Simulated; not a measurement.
# Interface layers in Ti/MgO/Ti, part 4 of 6

The clean Ti/MgO/Ti junction against two with a changed interface. Both electrodes are Ti hcp(0001); the barrier is MgO rock salt(111) (O and O faces). In the first transport cell, after relaxation, the nearest pair of electrode and barrier is Ti–O at 1.82 Å, along the normal, at the lower face and Ti–O at 1.81 Å, along the normal, at the upper one. Added layers are forced onto the same net, whatever their own spacing. All share a net of side 2.93 Å, which strains the lower electrode by +0.0 % and the barrier by -2.5 %, against typed lattice constants near PBE's. The first steps treat the bulk electrodes alone.

PBE DFT, plane waves, PAW files (the session's first sound run).

So far, transmission at the Fermi level (a spin, zone mean): step 4 (the open system: T(E), inserted clean, atomic planes in the barrier 7) 8.8e-5; step 5 (conductance, inserted clean, atomic planes in the barrier 7) 1.3e-4.

## Step 6: Relaxing the interfaces, 16 atoms, inserted 1 monolayer of Ag at the left face

This step: PBE DFT, plane waves, PAW files.

System of this step: Ti/1 monolayer of Ag/MgO/Ti. The cell holds 16 atoms: 8 Ti, 1 Ag, 4 O and 3 Mg. Cell: a = 2.930 Å, b = 2.930 Å, c = 44.508 Å, α = 90.0°, β = 90.0°, γ = 120.0°. Vacuum lies along c.

The new interface needs a relaxation of its own, since bond lengths at the faces set the dipole and the overlap. A short slab in vacuum serves: only the barrier and the layers next to it are taken over, and later cells can add or drop layers in the barrier's middle. The dipole correction removes the field that unlike faces would set up across the vacuum.

Contents of input.yaml:

```yaml
crystal:
  lattice:
    - [2.93, 0.0, 0.0]
    - [-1.465, 2.5374544331, 0.0]
    - [0.0, 0.0, 44.5079254794]
  atoms:
    - { symbol: Ti, position: [0.0, 0.0, 0.1797432685] }
    - { symbol: Ti, position: [0.33333333, 0.66666667, 0.2319811559] }
    - { symbol: Ti, position: [0.0, 0.0, 0.2842190433] }
    - { symbol: Ti, position: [0.33333333, 0.66666667, 0.3364569307] }
    - { symbol: Ag, position: [0.66666667, 0.33333333, 0.3948232066] }
    - { symbol: O, position: [0.66666667, 0.33333333, 0.4433538891] }
    - { symbol: Mg, position: [0.0, 0.0, 0.471401941] }
    - { symbol: O, position: [0.33333333, 0.66666667, 0.4994499929] }
    - { symbol: Mg, position: [0.66666667, 0.33333333, 0.5274980448] }
    - { symbol: O, position: [0.0, 0.0, 0.5555460967] }
    - { symbol: Mg, position: [0.33333333, 0.66666667, 0.5835941486] }
    - { symbol: O, position: [0.66666667, 0.33333333, 0.6116422005] }
    - { symbol: Ti, position: [0.66666667, 0.33333333, 0.6635430693] }
    - { symbol: Ti, position: [0.33333333, 0.66666667, 0.7157809567] }
    - { symbol: Ti, position: [0.66666667, 0.33333333, 0.7680188441] }
    - { symbol: Ti, position: [0.33333333, 0.66666667, 0.8202567315] }
kpoints:
  mp_grid: { grid: [12, 12, 1] }
scf:
  occupations: { method: fermi_dirac, width: 0.1 }
  max_iter: 150
hamiltonian:
  xc: pbe
efield:
  axis: 3
  dipole_correction: true
relax:
  f_tol: 0.04
  max_steps: 60
output:
  forces: true
```

Run with:

```sh
$ dft run input.yaml --threads 4 --pin off --max-ram 12288MiB --backend cpu --events-out ev --progress --plain --runs-dir out
```

Numbers of over 12 decimals in the logs are rounded to 6 here.

The program printed:

```text
[...]
Crystal: 16 atoms, lattice volume = 330.905 Å³
Basis set: ecut = 420 eV, 6401 PW (Γ), exchange–correlation on 40×40×600 points (8 copies of the dense FFT grid, shifted against one another)
Bands: 102, of which v1, the nominal top of the filled ones, is band 85 counted from 1 (84 counted from 0)
Symmetry: 6 space group operations
[...]
k-points: 19 of 144 (time reversal used)
[...]
SCF iter   1: F=—  HF=-35633.427184 eV  |F-HF|=—  |Δ(HF+E_count)|=         —  Δρ=2.87e-2  dr2=2.09e2  ethr=1.77e-3  p=0.014 e·Å  D=7.91e-3 V/Å  ΔV_dip=-0.35 eV  dr2_dipole=2.48e2  V_vac-E_F(+/−)=3.91/4.26 eV  ⟨swp⟩=7.5  Hψ=7404  notcnv=0
[...]
SCF iter   6: F=-35633.045820 eV  HF=-35633.045837 eV  |F-HF|=1.65e-5  |Δ(HF+E_count)|=   2.01e-5  Δρ=7.54e-5  dr2=2.43e-5  ethr=2.37e-8  p=0.000 e·Å  D=8.81e-5 V/Å  ΔV_dip=-0.00 eV  dr2_dipole=1.69e-6  V_vac-E_F(+/−)=4.42/4.43 eV  ⟨swp⟩=4.2  Hψ=7863  notcnv=0
[...]
SCF 1 converged in 6 iterations: F = -35633.045820 eV  dr2 = 2.43e-5
[...]
relax step   1: F+E_penalty+E_count = -35633.04582038 eV  Δ(F+E_penalty+E_count) = +0.000e0 eV  max|allowed force component| = 3.790e0 eV/Å  Δτ_max = 0.0000 Å  (6 SCF iters, dr2 threshold 4.00e-5 eV, accepted)
[...]
SCF iter   1: F=—  HF=-35634.391467 eV  |F-HF|=—  |Δ(HF+E_count)|=         —  Δρ=1.48e-2  dr2=7.28e0  ethr=3.10e-3  p=0.000 e·Å  D=8.76e-5 V/Å  ΔV_dip=-0.00 eV  dr2_dipole=1.99e0  V_vac-E_F(+/−)=4.40/4.41 eV  ⟨swp⟩=4.9  Hψ=4394  notcnv=0
[...]
SCF iter   7: F=-35634.186574 eV  HF=-35634.186588 eV  |F-HF|=1.43e-5  |Δ(HF+E_count)|=   5.68e-6  Δρ=6.52e-5  dr2=1.75e-5  ethr=5.92e-8  p=0.000 e·Å  D=9.39e-5 V/Å  ΔV_dip=-0.00 eV  dr2_dipole=2.21e-6  V_vac-E_F(+/−)=4.42/4.42 eV  ⟨swp⟩=3.2  Hψ=6805  notcnv=0
[...]
SCF 2 converged in 7 iterations: F = -35634.186574 eV  dr2 = 1.75e-5
relax step   2: F+E_penalty+E_count = -35634.18657375 eV  Δ(F+E_penalty+E_count) = -1.141e0 eV  max|allowed force component| = 3.198e0 eV/Å  Δτ_max = 0.1948 Å  (7 SCF iters, dr2 threshold 1.00e-4 eV, accepted)
SCF iter   1: F=—  HF=-35634.923092 eV  |F-HF|=—  |Δ(HF+E_count)|=         —  Δρ=1.70e-2  dr2=7.08e0  ethr=3.10e-3  p=0.000 e·Å  D=9.39e-5 V/Å  ΔV_dip=-0.00 eV  dr2_dipole=2.75e0  V_vac-E_F(+/−)=4.40/4.40 eV  ⟨swp⟩=5.0  Hψ=5086  notcnv=0
[...]
SCF iter   7: F=-35634.563226 eV  HF=-35634.563237 eV  |F-HF|=1.10e-5  |Δ(HF+E_count)|=   7.34e-6  Δρ=6.54e-5  dr2=1.93e-5  ethr=5.92e-8  p=-0.000 e·Å  D=-1.17e-4 V/Å  ΔV_dip=0.01 eV  dr2_dipole=4.61e-7  V_vac-E_F(+/−)=4.41/4.41 eV  ⟨swp⟩=3.6  Hψ=6955  notcnv=0
[...]
SCF 3 converged in 7 iterations: F = -35634.563226 eV  dr2 = 1.93e-5
relax step   3: F+E_penalty+E_count = -35634.56322563 eV  Δ(F+E_penalty+E_count) = -3.767e-1 eV  max|allowed force component| = 3.039e0 eV/Å  Δτ_max = 0.1950 Å  (7 SCF iters, dr2 threshold 1.00e-4 eV, accepted)
[...]
relax step   4: F+E_penalty+E_count = -35634.89197018 eV  Δ(F+E_penalty+E_count) = -3.287e-1 eV  max|allowed force component| = 1.812e0 eV/Å  Δτ_max = 0.2000 Å  (7 SCF iters, dr2 threshold 1.00e-4 eV, accepted)
[...]
relax step   5: F+E_penalty+E_count = -35635.07705846 eV  Δ(F+E_penalty+E_count) = -1.851e-1 eV  max|allowed force component| = 3.921e-1 eV/Å  Δτ_max = 0.1946 Å  (8 SCF iters, dr2 threshold 1.00e-4 eV, accepted)
[...]
relax step   6: F+E_penalty+E_count = -35635.16424722 eV  Δ(F+E_penalty+E_count) = -8.719e-2 eV  max|allowed force component| = 2.330e-1 eV/Å  Δτ_max = 0.1941 Å  (9 SCF iters, dr2 threshold 9.61e-6 eV, accepted)
[...]
relax step   7: F+E_penalty+E_count = -35635.18807921 eV  Δ(F+E_penalty+E_count) = -2.383e-2 eV  max|allowed force component| = 1.309e-1 eV/Å  Δτ_max = 0.1463 Å  (8 SCF iters, dr2 threshold 3.39e-6 eV, accepted)
[...]
relax step   8: F+E_penalty+E_count = -35635.18954930 eV  Δ(F+E_penalty+E_count) = -1.470e-3 eV  max|allowed force component| = 3.387e-2 eV/Å  Δτ_max = 0.0085 Å  (5 SCF iters, dr2 threshold 5.40e-6 eV, accepted)
[...]
SCF iter   4: F=-35635.189554 eV  HF=-35635.189554 eV  |F-HF|=1.00e-8  |Δ(HF+E_count)|=   4.49e-9  Δρ=1.90e-6  dr2=1.38e-8  ethr=5.92e-11  p=-0.001 e·Å  D=-3.36e-4 V/Å  ΔV_dip=0.01 eV  dr2_dipole=5.00e-11  V_vac-E_F(+/−)=4.41/4.39 eV  ⟨swp⟩=4.6  Hψ=6396  notcnv=0
SCF 9 converged in 4 iterations: F = -35635.189554 eV  dr2 = 1.38e-8
relax step   9: F+E_penalty+E_count = -35635.18955423 eV  Δ(F+E_penalty+E_count) = -4.925e-6 eV  max|allowed force component| = 3.391e-2 eV/Å  Δτ_max = 0.0000 Å  (4 SCF iters, accepted)
SCF converged after 4 iterations
Free energy (F): -35635.189554 eV
[...]
Internal energy: -35634.776181 eV  (E = F + TS)
E sigma→0 (E₀):  -35634.982868 eV
Entropy (-TS):   -0.413373 eV (-25.836 meV/atom)
Fermi energy:    6.737303 eV
Dipole field:    D = -0.000329 V/Å  (p = -0.000601 e·Å, saw-weighted, corrected)
Work function:   Φ+ = 4.4062 eV   Φ− = 4.3916 eV
[...]
--- Forces (eV/Å), atoms counted from 1 ---
  atom   1  Ti    -0.00000000    -0.00000000     0.00168174
  atom   2  Ti     0.00000000     0.00000000    -0.00410057
  atom   3  Ti     0.00000000    -0.00000000     0.00569424
  atom   4  Ti     0.00000000     0.00000000    -0.00626009
  atom   5  Ag    -0.00000000     0.00000000    -0.01181075
  atom   6  O     -0.00000000    -0.00000000    -0.00912104
  atom   7  Mg     0.00000000     0.00000000     0.02056979
  atom   8  O     -0.00000000    -0.00000000    -0.00569061
  atom   9  Mg     0.00000000     0.00000000     0.03352666
  atom  10  O     -0.00000000    -0.00000000    -0.03390796
  atom  11  Mg     0.00000000     0.00000000     0.01195900
  atom  12  O      0.00000000     0.00000000    -0.00980768
  atom  13  Ti     0.00000000     0.00000000     0.00263995
  atom  14  Ti     0.00000000    -0.00000000     0.00176322
  atom  15  Ti     0.00000000     0.00000000     0.00924597
  atom  16  Ti    -0.00000000    -0.00000000    -0.00636374
  max |Σ_I F_I| component: 1.81e-5 eV/Å
--- Relaxed structure (9 steps of the walk, 9 accepted, 0 SCFs on fresh bases) ---
  F+E_penalty+E_count = -35635.18955423 eV   max|allowed force component| = 3.391e-2 eV/Å
  atoms:
    - { symbol: Ti, position: [2.5303562566125263e-17, 0, 0.194747] }
    - { symbol: Ti, position: [0.333333, 0.666667, 0.243583] }
    - { symbol: Ti, position: [2.350823612613576e-17, 0, 0.298158] }
    - { symbol: Ti, position: [0.333333, 0.666667, 0.348370] }
    - { symbol: Ag, position: [0.666667, 0.333333, 0.399934] }
    - { symbol: O, position: [0.666667, 0.333333, 0.446488] }
    - { symbol: Mg, position: [-2.9877404144522736e-18, 0, 0.469630] }
    - { symbol: O, position: [0.333333, 0.666667, 0.500480] }
    - { symbol: Mg, position: [0.666667, 0.333333, 0.525706] }
    - { symbol: O, position: [1.3151796280151705e-18, 0, 0.556326] }
    - { symbol: Mg, position: [0.333333, 0.666667, 0.581667] }
    - { symbol: O, position: [0.666667, 0.333333, 0.609909] }
    - { symbol: Ti, position: [0.666667, 0.333333, 0.649726] }
    - { symbol: Ti, position: [0.333333, 0.666667, 0.701961] }
    - { symbol: Ti, position: [0.666667, 0.333333, 0.755837] }
    - { symbol: Ti, position: [0.333333, 0.666667, 0.804788] }
```

It took 1.8 min on 4 threads of Arm Neoverse V2, shared host; peak memory 1.3 GiB.

This run has no spin polarisation although its electron count is odd.

Step by step:

```
step  energy less that of the first step (eV)  largest force component (eV/Å)
   1                                   0.0000                          3.7896
   2                                  -1.1408                          3.1980
   3                                  -1.5174                          3.0392
   4                                  -1.8461                          1.8123
   5                                  -2.0312                          0.3921
   6                                  -2.1184                          0.2330
   7                                  -2.1423                          0.1309
   8                                  -2.1437                          0.0339
   9                                  -2.1437                          0.0339
```

The run keeps the 6 symmetry operations that it works with, so distortions that break them were not tested.

The atoms that moved most (Å):

| atom | dx | dy | dz | length |
| --- | --- | --- | --- | --- |
| Ti16 | 0.000 | 0.000 | -0.688 | 0.688 |
| Ti1 | 0.000 | 0.000 | 0.668 | 0.668 |
| Ti3 | 0.000 | 0.000 | 0.620 | 0.620 |
| Ti14 | 0.000 | 0.000 | -0.615 | 0.615 |
| Ti13 | 0.000 | 0.000 | -0.615 | 0.615 |
| Ti15 | 0.000 | 0.000 | -0.542 | 0.542 |
| Ti4 | 0.000 | 0.000 | 0.530 | 0.530 |
| Ti2 | 0.000 | 0.000 | 0.516 | 0.516 |

This step gave:

| Item | Value |
| --- | --- |
| free energy | -35635.1896 eV |
| Fermi energy | 6.737 eV |

The largest force component on a free atom ends at 0.034 eV/Å. At one or more of this run's solves the program warned of density in the dipole ramp over its bound, where dipole, forces and levels can be off.

(Continued in part 5 of 6.)

[Logs are printed without paths, hosts, clocks, repeated set-up lines and the standing remarks that a program may print on its own settings, such as how far it seeks lower states.]

[Hosts, paths, dates, database ids (printed as entryN), source tags and the programs' standing remarks are cut or masked in the printed files.]
